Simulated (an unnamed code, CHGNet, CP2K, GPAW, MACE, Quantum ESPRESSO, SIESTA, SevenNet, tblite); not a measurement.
**tblite runs on the unslipped end of a generalised stacking fault on (110) of a KCl-RbCl solid solution (80 atoms)**

How near does tblite come to plane waves for the unslipped end of a generalised stacking fault on (110) of a KCl-RbCl solid solution (80 atoms)?

Main program and level: tblite 0.8.0; the method is named at each step.

## (1) The structure

The cell holds 80 atoms: 13 Rb, 40 Cl and 27 K. Its edges and angles: a = 7.339 Å, b = 10.379 Å, c = 26.049 Å, α = 90.0°, β = 90.0°, γ = 90.0°. CsCl-type KCl lattice (a = 3.6697 Å, the value set for the mixture), cell with z along [110], 2 x 2 x 5 periods; the third cell vector is tilted by 0.000 of [001] and lengthened by 0.1 Å, so the stacking has no slip; displaced by a Gaussian of 0.01 Å; 13 of 40 K sites given to Rb at random (lattice constant by Vegard's rule between KCl and RbCl). Then every atom was moved at random, 0.03 Å r.m.s. a Cartesian component. The structure's axis is c.

The yardstick, on the same geometry:

| Item | Value |
| --- | --- |
| method | Kohn-Sham DFT, PBE, PAW, plane waves (unnamed code); cutoff 420 eV, Γ point, fermi-dirac smearing of 0.05 eV; PAW set soft_2 |
| r.m.s. force component | 0.1321 eV/Å |
| longest force | 0.5322 eV/Å |
| pressure | 5.497 GPa |
| gap (highest filled to lowest empty level) | 5.507 eV |
| SCF cycles | 7 |
| time | 34 s on 4 threads of Arm Neoverse V1, shared host |
| CPU time | 2.2 min |

## (2) GFN1-xTB

Method: GFN1-xTB tight binding, diagonalisation.

Contents of run.py:

```python
import numpy as np
from ase.io import read
from tblite.ase import TBLite

atoms = read("structure.xyz")
atoms.calc = TBLite(method="GFN1-xTB", electronic_temperature=580, accuracy=1.0, max_iterations=250, mixer_damping=0.1, verbosity=1)
energy = atoms.get_potential_energy()
forces = atoms.get_forces()
print(f"energy {energy:.6f} eV")
print("forces (eV/A)")
for i, (a, f) in enumerate(zip(atoms, forces)):
    print(f"{i:4d} {a.symbol:2s} {f[0]:10.5f} {f[1]:10.5f} {f[2]:10.5f}")
stress = -atoms.get_stress(voigt=False) * 160.21766
print("stress (GPa, compression positive)")
for row in stress:
    print(" ".join(f"{x:10.4f}" for x in row))
print("charges (e)")
print(np.array2string(atoms.get_charges(), precision=4, suppress_small=True, max_line_width=110, threshold=100000))
```

Contents of structure.xyz:

```xyz
80
Lattice="7.33940 0.00000 0.00000 0.00000 10.37948 0.00000 0.00000 0.00000 26.04870" Properties=species:S:1:pos:R:3 pbc="T T T"
Rb 0.06539 0.01495 25.92497
Cl 1.83698 0.02439 2.56111
K 3.64687 0.02429 25.89814
Cl 5.53552 10.36869 2.61112
K 7.32112 5.20323 25.90726
Cl 1.79133 5.16109 2.55303
K 3.57267 5.19317 25.93018
Cl 5.51827 5.15891 2.57543
K 7.33089 2.57619 2.55355
Cl 1.87720 2.57037 5.18812
Rb 3.68276 2.58792 2.62701
Cl 5.50374 2.54619 5.15165
K 7.30674 10.36796 5.17327
Cl 1.82964 0.05387 7.74402
Rb 3.69091 0.01505 5.20609
Cl 5.47637 10.37242 7.77788
K 0.01945 7.74548 2.66504
Cl 1.81210 7.80402 5.21886
K 3.67374 7.85758 2.59002
Cl 5.53405 7.82685 5.19776
K 7.33147 5.24787 5.18083
Cl 1.85885 5.21226 7.79638
K 3.66838 5.23261 5.15374
Cl 5.55306 5.20230 7.85316
K 7.32237 2.53623 7.86983
Cl 1.86157 2.64832 10.35097
K 3.73854 2.61532 7.80836
Cl 5.47218 2.63525 10.40385
Rb 7.30571 10.33163 10.36738
Cl 1.86340 0.07131 12.97408
Rb 3.61282 0.02066 10.38223
Cl 5.50477 10.35623 12.96157
K 7.30652 7.81139 7.77111
Cl 1.75081 7.79727 10.38067
Rb 3.69509 7.71766 7.80237
Cl 5.52716 7.80506 10.35149
K 0.04316 5.21745 10.40072
Cl 1.79074 5.21133 12.93214
K 3.71352 5.16763 10.39604
Cl 5.46917 5.15009 12.92510
Rb 7.29580 2.58636 12.97850
Cl 1.87023 2.56954 15.58103
K 3.65341 2.64210 12.93683
Cl 5.50088 2.63172 15.53727
K 0.04851 10.28741 15.56618
Cl 1.84028 0.01899 18.17861
K 3.62713 0.04432 15.55811
Cl 5.51270 10.37657 18.16558
K 7.30094 7.77247 12.98163
Cl 1.87045 7.78679 15.54925
K 3.67748 7.79302 12.99023
Cl 5.52576 7.78523 15.60421
K 7.30072 5.14729 15.53284
Cl 1.82068 5.16649 18.10932
Rb 3.69025 5.18372 15.53388
Cl 5.55541 5.20697 18.15516
[... 20 atom lines left out ...]
K 7.31063 7.79893 23.32791
Cl 1.84006 7.80537 25.92653
Rb 3.71175 7.76053 23.31489
Cl 5.51204 7.77298 25.86454
```

On the command line:

```console
OMP_NUM_THREADS=1 python run.py > output.txt
```

The program printed:

```text
------------------------------------------------------------
  cycle        total energy    energy error   density error
------------------------------------------------------------
      1     -190.0484672252  -1.9001270E+02   6.0166599E-01
      2     -190.0520849815  -3.6177563E-03   5.4186875E-01
      3     -179.7109764061   1.0341109E+01   1.6002169E-01
      4     -188.6867266751  -8.9757503E+00   9.5946282E-02
      5     -188.8397530923  -1.5302642E-01   1.1764482E-01
      6     -190.0883947433  -1.2486417E+00   1.7672882E-02
      7     -190.2224959920  -1.3410125E-01   9.7349839E-03
      8     -190.2015809811   2.0915011E-02   9.5570993E-03
      9     -190.2380345566  -3.6453575E-02   3.2700313E-03
     10     -190.2397923455  -1.7577889E-03   2.0433124E-03
     11     -190.2398363358  -4.3990353E-05   3.3280232E-04
     12     -190.2398328956   3.4402576E-06   2.3222192E-04
     13     -190.2398422377  -9.3420842E-06   5.7269300E-05
     14     -190.2398430683  -8.3060723E-07   2.2931127E-05
     15     -190.2398432348  -1.6649852E-07   1.0023760E-05
------------------------------------------------------------
energy -5176.689811 eV
forces (eV/A)
   0 Rb   -0.37848   -0.15391    0.27292
   1 Cl   -0.06666   -0.11314   -0.04880
   2 K     0.37083    0.04871    0.16806
   3 Cl    0.06008   -0.09331   -0.17760
   4 K    -0.12861    0.00777    0.09111
   5 Cl   -0.00929    0.14236   -0.00773
   6 K     0.17245   -0.03916    0.22704
   7 Cl    0.01197    0.16446   -0.04491
   8 K     0.08075    0.16660    0.09304
   9 Cl   -0.26424    0.15288    0.08684
  10 Rb   -0.07855    0.50867   -0.87404
  11 Cl    0.25276    0.19202    0.16347
  12 K     0.24949    0.11025    0.05267
  13 Cl   -0.16408   -0.04454    0.04310
  14 Rb   -0.25209   -0.23595    0.31226
  15 Cl    0.17790    0.07123    0.01468
  16 K    -0.02985    0.06506   -0.27338
  17 Cl   -0.08275   -0.06757   -0.12598
  18 K     0.03040   -0.20168   -0.39674
  19 Cl    0.07743   -0.14738   -0.09602
  20 K     0.02151   -0.31085    0.14848
  21 Cl   -0.08967   -0.10192   -0.03875
  22 K    -0.01093   -0.10710   -0.00001
  23 Cl    0.06591   -0.10701   -0.11695
[...]
72 K    -0.09713   -0.02161   -0.04482
  73 Cl    0.00130    0.02186    0.00318
  74 K     0.09472   -0.41144    0.21637
  75 Cl   -0.00740    0.03100    0.02756
  76 K     0.27408   -0.06253   -0.03313
  77 Cl   -0.00774   -0.09602    0.14699
  78 Rb   -0.27373    0.64158    0.60467
  79 Cl    0.00571   -0.01997    0.27816
stress (GPa, compression positive)
    2.1832     0.0023     0.0080
    0.0023     0.9923     0.1295
    0.0080     0.1295     0.1866
charges (e)
[ 0.7578 -0.6696  0.6508 -0.671   0.6403 -0.6927  0.6532 -0.6922  0.6469 -0.6817  0.7732 -0.6813  0.639
 -0.6639  0.7735 -0.6636  0.6436 -0.6843  0.6477 -0.6844  0.6397 -0.696   0.6597 -0.6963  0.6351 -0.6793
  0.6461 -0.6791  0.7606 -0.6828  0.7643 -0.683   0.6393 -0.6782  0.7703 -0.6792  0.6507 -0.6933  0.6535
 -0.6931  0.7581 -0.6838  0.6479 -0.6826  0.6497 -0.6947  0.6358 -0.694   0.6389 -0.6957  0.6467 -0.6948
  0.6503 -0.6597  0.7541 -0.6602  0.7468 -0.683   0.6456 -0.6826  0.6446 -0.6873  0.6421 -0.6878  0.7451
 -0.6707  0.6463 -0.6696  0.7549 -0.6785  0.754  -0.6794  0.6411 -0.6831  0.6401 -0.6833  0.6409 -0.6843
  0.7566 -0.6849]
```

Banners, paths, timers and routine set-up lines are dropped from the logs unmarked, and long logs keep their key lines alone; longer cuts are marked.

Against the reference:

```yaml
r_m_s_force_component: 0.1963 eV/Å
r_m_s_difference_of_force_components: 163.6 meV/Å
longest_difference_of_force_vectors: 838.3 meV/Å
force_difference_over_r_m_s_force: 123.9 %
slope_of_forces_against_the_reference_s: 0.8371
correlation_of_force_components: 0.5633
pressure: 1.121 GPa
pressure_difference: -4.377 GPa
```

Length of the force difference by element (eV/Å):

| element | atoms | mean | most |
| --- | --- | --- | --- |
| Cl | 40 | 0.10 | 0.19 |
| K | 27 | 0.19 | 0.41 |
| Rb | 13 | 0.56 | 0.84 |

Local excerpt of 9 atoms (numbers count through the whole input) about Rb11, which bears the longest force; x, y, z are measured from there.

| atom | x | y | z | distance (Å) | bonds | Mulliken charge (e) | Fx | Fy | Fz (eV/Å) |
| --- | --- | --- | --- | --- | --- | --- | --- | --- | --- |
| Rb11 | 0.00 | 0.00 | 0.00 | 0.00 | 8 | 0.77 | -0.079 | 0.509 | -0.874 |
| Cl12 | 1.82 | -0.04 | 2.52 | 3.11 | 8 | -0.68 | 0.253 | 0.192 | 0.163 |
| Cl10 | -1.81 | -0.02 | 2.56 | 3.13 | 8 | -0.68 | -0.264 | 0.153 | 0.087 |
| Cl8 | 1.84 | 2.57 | -0.05 | 3.16 | 8 | -0.69 | 0.012 | 0.164 | -0.045 |
| Cl2 | -1.85 | -2.56 | -0.07 | 3.16 | 8 | -0.67 | -0.067 | -0.113 | -0.049 |
| Cl4 | 1.85 | -2.60 | -0.02 | 3.19 | 8 | -0.67 | 0.060 | -0.093 | -0.178 |
| Cl6 | -1.89 | 2.57 | -0.07 | 3.19 | 8 | -0.69 | -0.009 | 0.142 | -0.008 |
| Cl76 | 1.82 | 0.00 | -2.74 | 3.29 | 8 | -0.68 | -0.007 | 0.031 | 0.028 |
| Cl74 | -1.84 | 0.04 | -2.75 | 3.31 | 8 | -0.68 | 0.001 | 0.022 | 0.003 |

Atoms are counted from 1 here, from 0 in the log.

Forces lie 124 % from the reference's.

The difference per atom is largest on Rb (0.56 eV/Å on average, against 0.19 on K).

## (3) Summary of results

* force difference from the reference: tblite GFN1-xTB, 124 %

**Reading.** Tight binding differs by 124 % (tblite GFN1-xTB); it is another model, with fitted parameters of its own, and the xTB methods hold dispersion. The tblite GFN1-xTB pressure misses by -4.4 GPa. Periodic xTB results under one method name differ between programs and library versions. The host structure and its lattice constant were typed by rule, without a check against the phase diagram. The reference's pressure of 5.5 GPa says that the cell would expand at this level of theory. The electronic-structure runs sample only Γ, in a cell whose shortest periodic width is 7 Å.

[Also dropped from logs without a mark: logging warnings of Python, and SIESTA's first energy breakdown and zero terms.]

[Logs are printed without paths, hosts, clocks, repeated set-up lines and the standing remarks that a program may print on its own settings, such as how far it seeks lower states.]

[Hosts, paths, dates, database ids (printed as entryN), source tags and the programs' standing remarks are cut or masked in the printed files.]

[This study's Quantum ESPRESSO runs used version 7.5.]
